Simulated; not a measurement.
# Ti2NO2 MXene monolayer in a perpendicular field, part 2 of 2

Wanted: the out-of-plane response of the Ti2NO2 MXene monolayer. A positive field points along +c.

Plane-wave DFT, PBE-D4, built-in PAW (the session's first sound run).

So far. Step 8 (Single point, field 0.3 V/Å): The dipole is 0.0696 e·Å.

## Step 9: Response, atoms held (continued)

Local field over the applied field, running mean. From the potentials at -0.05 and 0.05 V/Å; running mean over 2.5 Å. Local field over applied field against z:

```
z (Å)  local field over applied field
  4.5                           1.000
  5.0                           1.000
  5.5                           0.998
  6.0                           0.993
  6.5                           0.976
  7.0                           0.925
  7.5                           0.814
  8.0                           0.658
  8.5                           0.479
  9.0                           0.307
  9.5                           0.165
 10.0                          0.0762
 10.5                          0.0349
 11.0                          0.0275
 11.5                          0.0276
 12.0                          0.0399
 12.5                          0.0888
 13.0                           0.188
 13.5                           0.338
 14.0                           0.513
 14.5                           0.690
 15.0                           0.840
 15.5                           0.939
 16.0                           0.981
 16.5                           0.995
 17.0                           0.999
 17.5                           1.000
 18.0                           1.000
```

Electrons, planar mean, per unit field. Induced electron density against z:

```
z (Å)  induced electron density (e/Å³ per V/Å)
 4.03                                   1.0e-7
 4.48                                   3.6e-7
 4.78                                   7.9e-7
 5.23                                   2.9e-6
 5.53                                   6.6e-6
 5.97                                   2.2e-5
 6.42                                   7.5e-5
 6.72                                   1.6e-4
 7.17                                   4.9e-4
 7.47                                   9.7e-4
 7.92                                  0.00240
 8.36                                  0.00390
 8.66                                  0.00293
 9.11                                  0.00186
 9.41                                  0.00125
 9.86                                   1.0e-5
10.31                                   1.9e-4
10.61                                   6.4e-4
11.05                                   2.4e-5
11.35                                  -2.4e-5
11.80                                  -6.4e-4
12.10                                  -1.9e-4
12.55                                  -1.0e-5
13.00                                 -0.00125
13.29                                 -0.00186
13.74                                 -0.00293
14.04                                 -0.00390
14.49                                 -0.00240
14.94                                  -9.7e-4
15.24                                  -4.9e-4
15.68                                  -1.6e-4
15.98                                  -7.5e-5
16.43                                  -2.2e-5
16.88                                  -6.6e-6
17.18                                  -2.9e-6
17.63                                  -7.9e-7
17.92                                  -3.6e-7
18.37                                  -1.1e-7
```

By hand: between -0.05 and 0.05 V/Å the dipole changes by 0.02320 e·Å, a slope of 0.2320 e·Å²/V. A perfect conductor of thickness t has p = ε₀AEt, so t = 180.95 × 0.2320 / 7.700 = 5.45 Å (e/ε₀ = 180.95 V·Å, A in Å²).

The induced dipole is that of a conductor 5.45 Å thick.

## Step 10: Varying the input

This step: plane-wave DFT, PBE-D4, built-in PAW.

A run with a changed input: it repeats the earlier run at 0.05 V/Å with efield.dipole_correction from true to false.

File input.yaml:

```yaml
crystal:
  lattice:
    - [2.9817264291, 0.0, 0.0]
    - [-1.4908632146, 2.5822508348, 0.0]
    - [0.0, 0.0, 22.4053476765]
  atoms:
    - { symbol: O, position: [0.3333333333, 0.6666666667, 0.4016898166] }
    - { symbol: Ti, position: [0.6666666667, 0.3333333333, 0.4437750819] }
    - { symbol: "N", position: [0.0, 0.0, 0.5] }
    - { symbol: Ti, position: [0.3333333333, 0.6666666667, 0.5562249181] }
    - { symbol: O, position: [0.6666666667, 0.3333333333, 0.5983101834] }
kpoints:
  mp_grid: { grid: [18, 18, 1] }
  band_path:
    path: [[0, 0, 0], [0.5, 0, 0], [0.33333333, 0.33333333, 0], [0, 0, 0]]
    npoints: 16
hamiltonian:
  xc: pbe
  dispersion: d4
scf:
  occupations: { method: fermi_dirac, width: 0.02585 }
  convergence: { dr2_threshold: 1.0e-10 }
efield:
  axis: 3
  dipole_correction: false
  ramp_position: 0.97
  ramp_width: 0.06
  amplitude: 0.05
output:
  write_potential: true
  write_density: true
  volumetric_format: npy
```

Run with:

```bash
> dft run input.yaml --threads 4 --pin off --max-ram 6144MiB --backend cpu --events-out ev --progress --plain --runs-dir out
```

The job ended after 5.5 s (4 threads of Intel Xeon Platinum 8488C (Sapphire Rapids), shared host; peak memory 0.58 GiB; 21 s of CPU time).

```
                     quantity  this run  earlier run  difference
dipole along the normal (e·Å)   0.01534      0.01160      0.0037
```

With the dipole correction off, the periodic images add a field of their own to the typed one.

It moves by +0.00374 e·Å.

These numbers are not those of the isolated slab.

## Step 11: The same run with other settings: hamiltonian.hubbard

This step: plane-wave DFT, PBE-D4, built-in PAW, but for the change named below.

Another changed input: it repeats the earlier run at 0.05 V/Å with hamiltonian.hubbard to sites: [species: Ti, l: d, u_eff: 2.0], double_counting: fll.

Edit input.yaml of step 10 so:

```diff
@@ -19,2 +19,3 @@
   dispersion: d4
+  hubbard: { sites: [{ species: Ti, l: d, u_eff: 2.0 }], double_counting: fll }
 scf:
@@ -24,3 +25,3 @@
   axis: 3
-  dipole_correction: false
+  dipole_correction: true
   ramp_position: 0.97
```

Wall time 7.4 s (4 threads); peak memory 0.65 GiB.

Numbers from this step:

- energy at zero smearing: -6522.4804 eV
- dipole along the normal: 0.01160 e·Å

Electronic bands along the path, in eV, zero at the Fermi level:

```
  point  band 17  band 18  band 19  band 20  band 21  band 22  band 23  band 24
      Γ    -5.10    -2.98    -2.47    -2.47     0.05     0.05     0.73     0.99
halfway    -4.91    -4.19    -3.51    -3.02    -0.18     0.90     1.09     1.58
      M    -4.64    -4.63    -3.68    -3.53    -0.42     1.04     1.61     1.84
halfway    -4.69    -4.47    -4.11    -3.57     0.11     1.06     1.32     1.74
      K    -4.61    -4.60    -3.97    -3.96     0.57     1.00     1.00     1.76
halfway    -4.71    -4.11    -4.02    -3.14     0.07     0.86     1.35     1.37
      Γ    -5.10    -2.98    -2.47    -2.47     0.05     0.05     0.73     0.99
```

```
                     quantity  this run  earlier run  difference
dipole along the normal (e·Å)   0.01160      0.01160      2.8e-6
```

The dipole moves by under 0.5 % or 5e-5 e·Å. The run took 16 SCF cycles against 13.

Of the bands kept, 1 crosses the Fermi level on this path.

## Step 12: Summary of results

| Item | Value |
| --- | --- |
| gap without field | none |
| work function, upper face | 5.75 eV |
| equivalent conductor thickness, atoms held | 5.45 Å |

**Reading.** The induced dipole equals that of a perfect conductor 5.45 Å thick, while the outer atoms lie 4.41 Å apart. There is no gap over 0.03 eV, with or without the field. The first relaxation ran with spin and lost its moment, and the later runs have none; other magnetic states were not tried. The MXene's terminations sit over the metal atoms of its far layer; the site over carbon or nitrogen, which some compounds prefer, was not run.

[Logs are printed without paths, hosts, clocks, repeated set-up lines and the standing remarks that a program may print on its own settings, such as how far it seeks lower states.]

[Hosts, paths, dates, database ids (printed as entryN), source tags and the programs' standing remarks are cut or masked in the printed files.]

[Maps of the electrostatic potential energy from the program leave out the sawtooth potential of an applied field or a dipole correction, so their vacuum need not be flat; planar profiles and work functions include it.]
